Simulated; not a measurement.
# Hybrid functionals on random alloy of the polar orthorhombic (Pca2_1) HfO2 with Si on Hf sites line, x = 0.125 (96 atoms), part 2 of 2

What does exact exchange change in random alloy of the polar orthorhombic (Pca2_1) HfO2 with Si on Hf sites line, x = 0.125 (96 atoms)?

Kohn-Sham DFT, PBE, PAW (set soft_2), plane waves.

The cell: 28 Hf, 64 O and 4 Si. The host structure and its lattice constant were typed by rule, without a check against the phase diagram. Sampling is at Γ alone, for a cell whose shortest periodic width is 10 Å. Spin–orbit coupling is left out.

So far. Step 6 (Functional PBEsol): Forces differ from the reference by 48 meV/Å r.m.s., 5.7 % of their size; the pressure by -7.6 GPa and the gap by -0.028 eV. Step 7 (Other settings): Forces differ from the reference by 168 meV/Å r.m.s., 20 % of their size; the pressure by +8.2 GPa and the gap by +0.10 eV.

### 9. What the reference run shows (continued)

Electrostatic potential energy in the ac plane at fractional y = 0.131, with atoms of Hf and Si within 0.2 Å of it. With pseudopotentials it is smooth inside the atoms' cores, unlike the true potential.

Values in eV, 13 rows by 16 columns, each cell a mean:
```
 17  16   5 -14 -11  10  18  18  17  17  11  -8  -5  14  19  18
 19  16  -5 -23 -23   2  17  20  20  18   1 -26 -24   8  19  20
 17  16  10  -6  -3  13  18  18  18  17  13  -2   0  15  19  18
 -6   6  16  16  17  18  15   3  -5   7  16  17  18  18  15   2
-22 -13  14  19  20  19   9 -20 -22 -12  14  19  20  18   9 -20
-16   0  15  18  19  19  13  -7 -16  -1  16  18  19  19  13  -6
 13  15  14   7   9  16  18  15  13  15  14   6   7  15  17  15
 19  16  -1 -22 -20   5  18  19  19  17   1 -21 -21   3  17  19
 19  16   0 -21 -19   5  18  20  19  17   3 -20 -20   4  17  19
 11  14  14   7   8  16  17  14  11  14  15   9   9  16  17  14
-20  -7  13  17  18  18  12 -10 -20  -6  14  18  18  18  13  -9
-23 -14  12  18  19  19  11 -17 -23 -13  14  19  20  19  11 -17
 -1   8  14  14  15  18  16   7   0   9  17  17  18  19  17   7
```
Columns run along a (10.4 Å; values clipped at the 3rd and 97th percentile), rows up along c (10.1 Å). Atoms in or near the plane, at fractional coordinates: Hf at (0.02, 0.13), Hf at (0.23, 0.38), Hf at (0.01, 0.63), Hf at (0.23, 0.88), Hf at (0.52, 0.13), Hf at (0.74, 0.38), Hf at (0.51, 0.63), Si at (0.73, 0.88).

Valence density in the ac plane at fractional y = 0.131, with atoms of Hf and Si within 0.2 Å of it. It is the smooth field of the valence electrons, not physical close to the nuclei.

Values in e/Å³, 13 rows by 16 columns, each cell a mean:
```
 0  0  1  5  4  0  0  0  0  0  0  0  0  0  0  0
 0  0  2 19 14  1  0  0  0  0  0  0  0  0  0  0
 0  0  0  2  2  0  0  0  0  0  0  0  0  0  0  0
 3  1  0  0  0  0  0  1  2  1  0  0  0  0  0  1
23  4  0  0  0  0  0  9 22  4  0  0  0  0  0  8
 7  1  0  0  0  0  0  3  7  1  0  0  0  0  0  3
 0  0  0  1  0  0  0  0  0  0  0  1  1  0  0  0
 0  0  1 13 10  1  0  0  0  0  1 13 12  1  0  0
 0  0  1 13  9  1  0  0  0  0  1 11 10  1  0  0
 0  0  0  0  0  0  0  0  0  0  0  0  0  0  0  0
11  2  0  0  0  0  0  4 11  2  0  0  0  0  0  3
21  5  0  0  0  0  0  7 20  4  0  0  0  0  0  6
 1  0  0  0  0  0  0  0  1  0  0  0  0  0  0  0
```
Columns run along a (10.4 Å), rows up along c (10.1 Å). Atoms in or near the plane, at fractional coordinates: Hf at (0.02, 0.13), Hf at (0.23, 0.38), Hf at (0.01, 0.63), Hf at (0.23, 0.88), Hf at (0.52, 0.13), Hf at (0.74, 0.38), Hf at (0.51, 0.63), Si at (0.73, 0.88).

Mean Löwdin charges: Hf +1.43, O -0.66, Si +1.38 e.

### 10. Structure statistics

Bonds and neighbours are counted at the geometry of the runs.

Density 9.67 g/cm³, 10.97 Å³ an atom.

g(r), total and by pair (bins of 0.2 Å):

```
r (Å)  total   O-O  O-Hf  O-Si  Hf-Hf  Hf-Si  Si-Si
 1.90   0.19  0.00  0.42  0.42   0.00   0.00   0.00
 2.10   3.17  0.00  7.15  7.02   0.00   0.00   0.00
 2.30   1.11  0.00  2.49  2.62   0.00   0.00   0.00
 2.50   0.94  2.11  0.00  0.00   0.00   0.00   0.00
 2.70   1.51  3.40  0.00  0.00   0.00   0.00   0.00
 2.90   0.67  1.50  0.00  0.00   0.00   0.00   0.00
 3.10   0.64  0.79  0.64  0.66   0.00   0.00   0.00
 3.30   0.39  0.58  0.02  0.00   0.94   1.65   0.00
 3.50   1.64  1.30  1.00  1.05   5.58   5.32   4.21
 3.70   0.82  0.38  0.52  0.47   3.75   4.36   0.00
 3.90   1.18  1.29  0.95  0.72   1.71   2.00   0.00
 4.10   1.33  0.88  2.08  2.42   0.00   0.00   0.00
 4.30   1.11  0.56  1.95  1.77   0.00   0.00   0.00
 4.50   0.76  0.61  1.10  1.15   0.00   0.00   0.00
 4.70   0.96  1.11  1.04  1.04   0.00   0.00   0.00
 4.90   0.45  0.34  0.54  0.54   0.56   0.61   0.00
 5.10   1.20  1.59  0.66  0.63   1.88   1.32   4.15
 5.30   1.26  1.81  0.85  0.86   0.62   0.95   0.00
 5.50   0.71  0.30  1.28  1.40   0.00   0.00   0.00
 5.70   1.62  2.09  1.56  1.56   0.00   0.00   0.00
 5.90   0.44  0.68  0.19  0.10   0.60   0.32   0.00
 6.10   1.19  1.04  0.69  0.70   3.62   4.14   2.79
 6.30   1.20  0.95  1.10  1.06   2.70   2.28   5.26
 6.50   0.96  0.81  1.17  1.19   0.68   0.79   0.00
 6.70   0.73  0.25  1.26  1.31   0.55   0.26   2.37
 6.90   0.86  0.95  0.98  0.99   0.00   0.00   0.00
 7.10   0.90  1.05  0.67  0.62   1.21   1.41   0.00
 7.30   1.42  1.50  1.24  1.20   1.77   2.06   0.00
```

The surroundings of O90, which bears the longest force, nearest first, numbered as they follow in the input and with coordinates relative to it.

| atom | x | y | z | distance (Å) | Löwdin charge (e) | Fx | Fy | Fz (eV/Å) |
| --- | --- | --- | --- | --- | --- | --- | --- | --- |
| O90 | 0.00 | 0.00 | 0.00 | 0.00 | -0.66 | -1.29 | 2.61 | 1.63 |
| Si64 | -0.90 | 1.65 | 0.80 | 2.05 | 1.39 | -0.65 | -0.91 | 0.52 |
| Hf87 | -0.57 | -1.03 | -1.73 | 2.09 | 1.42 | -0.76 | 0.54 | -0.55 |
| Hf86 | 1.69 | -0.98 | 0.80 | 2.11 | 1.41 | 0.35 | -0.58 | -0.71 |
| O96 | 0.69 | -2.38 | -0.47 | 2.52 | -0.67 | 0.07 | 0.20 | 0.02 |
| O68 | -2.60 | 0.60 | 0.05 | 2.67 | -0.66 | 1.60 | 1.56 | 0.26 |
| O20 | 2.63 | 0.62 | 0.03 | 2.70 | -0.65 | -0.06 | 0.20 | 0.23 |
| O72 | 0.68 | 2.60 | -0.46 | 2.73 | -0.65 | 0.15 | 1.36 | 1.50 |
| O91 | 1.16 | 0.03 | -2.49 | 2.75 | -0.65 | -0.09 | -0.79 | -0.23 |
| O79 | 1.14 | -0.03 | 2.51 | 2.76 | -0.64 | 0.22 | 0.46 | 0.96 |
| O94 | -1.89 | -2.03 | -0.48 | 2.82 | -0.66 | -0.69 | 0.18 | 0.20 |
| O65 | -1.43 | 0.64 | -2.49 | 2.94 | -0.67 | -0.15 | -0.24 | 0.23 |
| O53 | -1.47 | 0.61 | 2.53 | 2.99 | -0.66 | 0.88 | 1.22 | -1.66 |
| Hf13 | 2.01 | 1.64 | -1.69 | 3.10 | 1.43 | 0.85 | 0.03 | -0.26 |
| O81 | 0.44 | -2.38 | 2.04 | 3.17 | -0.66 | 0.34 | 0.00 | 0.05 |

### 11. What came out

```yaml
free_energy_per_atom: -4991.6714 eV/atom
density: 9.669 g/cm³
pressure: 4.049 GPa
r_m_s_force_component: 0.8408 eV/Å
spacing_of_highest_filled_and_lowest_empty_level: 2.114 eV
wall_time_of_the_6_dft_runs: 12 min
```

What this shows: In order of size, the gap is 2.03 eV (LDA), 2.09 eV (PBEsol), 2.11 eV (PBE), 2.65 eV (r2SCAN) and 3.59 eV (HSE06). Among the changes of functional, dispersion, potentials or spin set against this reference that can be judged, functional HSE06 moves the forces most, by 96 meV/Å r.m.s. (11 %). Left aside here: hamiltonian.hubbard.double_counting = "fll", hamiltonian.hubbard.sites = [{"species": "Hf", "l": "d", "u_eff": 6.0}], scf.occupations.method = "gaussian" and scf.occupations.width = 0.005 (168 meV/Å). The gap changes by +1.47 eV with HSE06.

Between filled and empty levels lie 2.11 eV at Γ alone; the mesh holds the band edges only if they fold onto it, so the gap at this level can be narrower or closed.

What to keep in mind: The geometry was built by rule, was displaced at random and isn't relaxed at this level: its force components are 0.84 eV/Å r.m.s. The pressure of 4.0 GPa belongs to a cell and atoms that aren't relaxed at this level.

Measured cost of this study's runs, whether or not they are used above (SCF and DOS, Hf7SiO16, 96 atoms, k-mesh 1×1×1), all on 4 threads of AMD EPYC 7B13 (Zen 3), shared host:

| level | cutoff | wall time |
| --- | --- | --- |
| PBE | 420 eV | 31 s |
| HSE06 | 420 eV | 9.4 min |
| r2SCAN | 500 eV | 49 s |
| LDA | 420 eV | 29 s |
| PBEsol | 420 eV | 28 s |
| PBE+U | 420 eV | 40 s |

[Logs are printed without paths, hosts, clocks, repeated set-up lines and the standing remarks that a program may print on its own settings, such as how far it seeks lower states.]

[Hosts, paths, dates, database ids (printed as entryN), source tags and the programs' standing remarks are cut or masked in the printed files.]
